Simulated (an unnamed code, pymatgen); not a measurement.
## Simulating diffraction from Mg2B4Ru

Aim: the powder lines of Mg2B4Ru, from the structure by a short script. The structure is made up (other elements in a known structure type) and was relaxed with DFT (r2SCAN) in that symmetry; it need not be stable.

Library: pymatgen 2026.9.24; kinematic powder X-ray diffraction, neutral independent atoms without anomalous dispersion, Lorentz-polarisation factor of an unpolarised beam without monochromator. For the neutron runs: kinematic powder neutron diffraction, constant wavelength, bound coherent scattering lengths of natural elements, Lorentz factor 1/(sin² θ cos θ), nuclear scattering alone.

## Run 1: Cu Kα (mean) X-rays, λ = 1.54184 Å

Contents of sample.cif:

```cif
data_sample
_cell_length_a 3.03536
_cell_length_b 3.37327
_cell_length_c 14.08832
_cell_angle_alpha 90.0000
_cell_angle_beta 90.0000
_cell_angle_gamma 90.0000
_space_group_name_H-M_alt 'Immm'
_space_group_IT_number 71
loop_
_space_group_symop_operation_xyz
  'x,y,z'
  '-x,-y,-z'
  '-x,-y,z'
  'x,y,-z'
  'x,-y,-z'
  '-x,y,z'
  '-x,y,-z'
  'x,-y,z'
  'x+1/2,y+1/2,z+1/2'
  '-x+1/2,-y+1/2,-z+1/2'
  '-x+1/2,-y+1/2,z+1/2'
  'x+1/2,y+1/2,-z+1/2'
  'x+1/2,-y+1/2,-z+1/2'
  '-x+1/2,y+1/2,z+1/2'
  '-x+1/2,y+1/2,-z+1/2'
  'x+1/2,-y+1/2,z+1/2'
loop_
_atom_site_label
_atom_site_type_symbol
_atom_site_fract_x
_atom_site_fract_y
_atom_site_fract_z
_atom_site_occupancy
  Ru1 Ru 0.500000 0.000000 0.000000 1
  Mg1 Mg 0.000000 0.000000 0.81844 1
  B1 B 0.500000 0.000000 0.56276 1
  B2 B 0.000000 0.000000 0.61851 1
```

run.py:

```python
from pymatgen.analysis.diffraction.xrd import XRDCalculator
from pymatgen.io.cif import CifParser

s = CifParser("sample.cif", occupancy_tolerance=1.01).parse_structures(primitive=False)[0]
print(s.composition.formula, "|", len(s), "sites | density %.3f g/cm^3" % s.density)
calc = XRDCalculator(wavelength="CuKa", debye_waller_factors={"Ru": 0.83, "Mg": 1.23, "B": 1.63})
pat = calc.get_pattern(s, two_theta_range=(5, 70))
print("2theta      d       I   hkl x multiplicity")
for tt, d, i, hkls in zip(pat.x, pat.d_hkls, pat.y, pat.hkls):
    if i >= 0.1:
        print("%7.3f %7.4f %7.2f  " % (tt, d, i) + " ".join("(" + " ".join(map(str, h["hkl"])) + ")x%d" % h["multiplicity"] for h in hkls))
```

```console
$ python run.py
```

```text
Mg4 B8 Ru2 | 14 sites | density 4.442 g/cm^3
2theta      d       I   hkl x multiplicity
 12.566  7.0442  100.00  (0 0 2)x2
 25.287  3.5221   15.77  (0 0 4)x2
 27.183  3.2805   39.49  (0 1 1)x4
 30.117  2.9673   20.38  (1 0 1)x4
 32.686  2.7397    8.83  (0 1 3)x4
 35.205  2.5492   39.43  (1 0 3)x4
 38.334  2.3481   14.30  (0 0 6)x2
 39.957  2.2564    4.05  (1 1 0)x4
 41.770  2.1625   33.70  (0 1 5)x4
 42.049  2.1488   52.30  (1 1 2)x8
 43.840  2.0651    3.32  (1 0 5)x4
 47.878  1.8999   25.35  (1 1 4)x8
 51.923  1.7610    0.98  (0 0 8)x2
 52.980  1.7284    6.25  (0 1 7)x4
 54.397  1.6866    8.60  (0 2 0)x2
 54.722  1.6774    8.67  (1 0 7)x4
 56.068  1.6403    3.24  (0 2 2)x4
 56.569  1.6269    3.00  (1 1 6)x8
 60.899  1.5212    2.62  (0 2 4)x4
 61.056  1.5177    5.71  (2 0 0)x2
 62.613  1.4836    2.23  (2 0 2)x4
 63.438  1.4663    4.23  (1 2 1)x8
 65.766  1.4199    1.45  (0 1 9)x4
 66.351  1.4088    1.96  (0 0 10)x2
 66.468  1.4066   10.39  (1 2 3)x8
 67.161  1.3938    1.89  (2 0 4)x4
 67.300  1.3913    6.49  (1 0 9)x4
 67.465  1.3883    8.26  (1 1 8)x8
 68.068  1.3774    5.42  (2 1 1)x8
 68.496  1.3699    4.34  (0 2 6)x4
```

Time and hardware: 1.5 s on 4 threads of Arm Neoverse V1, with other jobs on the host, peak memory 0.16 GiB.

30 lines are printed; the strongest is 002 at 12.57° (d = 7.044 Å).

## Run 2: neutrons of λ = 1.594 Å (absorption by B left out)

run.py:

```python
from pymatgen.analysis.diffraction.neutron import NDCalculator
from pymatgen.io.cif import CifParser

s = CifParser("sample.cif", occupancy_tolerance=1.01).parse_structures(primitive=False)[0]
print(s.composition.formula, "|", len(s), "sites | density %.3f g/cm^3" % s.density)
calc = NDCalculator(wavelength=1.594)
pat = calc.get_pattern(s, two_theta_range=(0, 85))
print("2theta      d       I   hkl x multiplicity")
for tt, d, i, hkls in zip(pat.x, pat.d_hkls, pat.y, pat.hkls):
    if i >= 1:
        print("%7.3f %7.4f %7.2f  " % (tt, d, i) + " ".join("(" + " ".join(map(str, h["hkl"])) + ")x%d" % h["multiplicity"] for h in hkls))
```

```console
$ python run.py
```

```text
Mg4 B8 Ru2 | 14 sites | density 4.442 g/cm^3
2theta      d       I   hkl x multiplicity
 12.993  7.0442   41.06  (0 0 2)x2
 26.157  3.5221    3.90  (0 0 4)x2
 28.121  3.2805    9.64  (0 1 1)x4
 36.437  2.5492    7.52  (1 0 3)x4
 39.684  2.3481    2.48  (0 0 6)x2
 41.369  2.2564    1.78  (1 1 0)x4
 43.253  2.1625   99.90  (0 1 5)x4
 43.543  2.1488  100.00  (1 1 2)x8
 45.405  2.0651    4.88  (1 0 5)x4
 49.605  1.8999   67.84  (1 1 4)x8
 54.920  1.7284    8.55  (0 1 7)x4
 56.398  1.6866   57.83  (0 2 0)x2
 56.737  1.6774   41.15  (1 0 7)x4
 58.142  1.6403    5.06  (0 2 2)x4
 58.665  1.6269    7.16  (1 1 6)x8
 63.192  1.5212    1.66  (0 2 4)x4
 63.356  1.5177   48.49  (2 0 0)x2
 64.986  1.4836    4.29  (2 0 2)x4
 68.904  1.4088    1.89  (0 0 10)x2
 69.027  1.4066    5.28  (1 2 3)x8
 69.755  1.3938    1.45  (2 0 4)x4
 69.900  1.3913   62.89  (1 0 9)x4
 70.073  1.3883    1.24  (1 1 8)x8
 70.707  1.3774    4.04  (2 1 1)x8
 71.156  1.3699    1.95  (0 2 6)x4
 75.196  1.3063    4.54  (1 2 5)x8
 77.407  1.2746    1.76  (2 0 6)x4
 79.817  1.2423   79.91  (2 1 5)x8
 83.462  1.1974   28.68  (0 1 11)x4
 83.662  1.1950    7.08  (1 1 10)x8
 84.152  1.1893   49.04  (1 2 7)x8
```

Run time: 1.5 s on 4 threads of Arm Neoverse V1 (shared host), peak memory 0.16 GiB.

31 lines are printed; the strongest is 112 at 43.54° (d = 2.149 Å).

## Run 3: Co Kα1 X-rays, λ = 1.78896 Å

run.py:

```python
from pymatgen.analysis.diffraction.xrd import XRDCalculator
from pymatgen.core import Structure

s = Structure.from_file("sample.cif")
print(s.composition.formula, "|", len(s), "sites | density %.3f g/cm^3" % s.density)
calc = XRDCalculator(wavelength="CoKa1", debye_waller_factors={"Ru": 0.33, "Mg": 0.46, "B": 0.73})
pat = calc.get_pattern(s, two_theta_range=(5, 85))
from math import pi
print("  2theta        Q        d        I  hkl")
for tt, d, i, hkls in zip(pat.x, pat.d_hkls, pat.y, pat.hkls):
    if i >= 0.5:
        print(f"{tt:8.3f} {2 * pi / d:8.4f} {d:8.4f} {i:8.2f}  " + " ".join("(" + " ".join(map(str, h["hkl"])) + ")x%d" % h["multiplicity"] for h in hkls))
```

```console
$ python run.py
```

```text
Mg4 B8 Ru2 | 14 sites | density 4.442 g/cm^3
  2theta        Q        d        I  hkl
  14.590   0.8920   7.0442   100.00  (0 0 2)x2
  29.424   1.7839   3.5221    15.65  (0 0 4)x2
  31.645   1.9153   3.2805    39.26  (0 1 1)x4
  35.089   2.1175   2.9673    20.21  (1 0 1)x4
  38.111   2.2934   2.7397     8.68  (0 1 3)x4
  41.083   2.4648   2.5492    39.44  (1 0 3)x4
  44.785   2.6759   2.3481    14.31  (0 0 6)x2
  46.710   2.7847   2.2564     3.94  (1 1 0)x4
  48.866   2.9055   2.1625    34.05  (0 1 5)x4
  49.198   2.9240   2.1488    52.70  (1 1 2)x8
  51.335   3.0426   2.0651     3.22  (1 0 5)x4
  56.172   3.3071   1.8999    25.68  (1 1 4)x8
  61.052   3.5679   1.7610     0.95  (0 0 8)x2
  62.333   3.6353   1.7284     6.36  (0 1 7)x4
  64.056   3.7253   1.6866     8.98  (0 2 0)x2
  64.452   3.7458   1.6774     8.97  (1 0 7)x4
  66.094   3.8306   1.6403     3.29  (0 2 2)x4
  66.706   3.8620   1.6269     2.94  (1 1 6)x8
  72.031   4.1304   1.5212     2.71  (0 2 4)x4
  72.225   4.1400   1.5177     6.19  (2 0 0)x2
  74.155   4.2350   1.4836     2.34  (2 0 2)x4
  75.182   4.2850   1.4663     4.45  (1 2 1)x8
  78.092   4.4250   1.4199     1.54  (0 1 9)x4
  78.826   4.4599   1.4088     2.17  (0 0 10)x2
  78.974   4.4668   1.4066    11.60  (1 2 3)x8
  79.847   4.5080   1.3938     2.05  (2 0 4)x4
  80.021   4.5162   1.3913     7.41  (1 0 9)x4
  80.229   4.5259   1.3883     9.25  (1 1 8)x8
  80.991   4.5616   1.3774     6.03  (2 1 1)x8
  81.532   4.5867   1.3699     4.94  (0 2 6)x4
  84.716   4.7328   1.3276     1.77  (2 1 3)x8
```

Run time: 1.5 s on 4 threads of Arm Neoverse V1, with other jobs on the host, peak memory 0.19 GiB.

31 lines are printed; the strongest is 002 at 14.59° (d = 7.044 Å).

**Reading.** The cell of run 1 is orthorhombic, Immm. All indices obey h+k+l=2n, so the lattice is body-centred (I). The space group sets no further condition on zones or rows. Absences alone leave I222, I2_12_12_1, I2mm, Im2m, Imm2 and Immm; intensities must choose among them.

[Logs are printed without paths, hosts, clocks, repeated set-up lines and the standing remarks that a program may print on its own settings, such as how far it seeks lower states.]

[A formula made up here can match a known compound.]
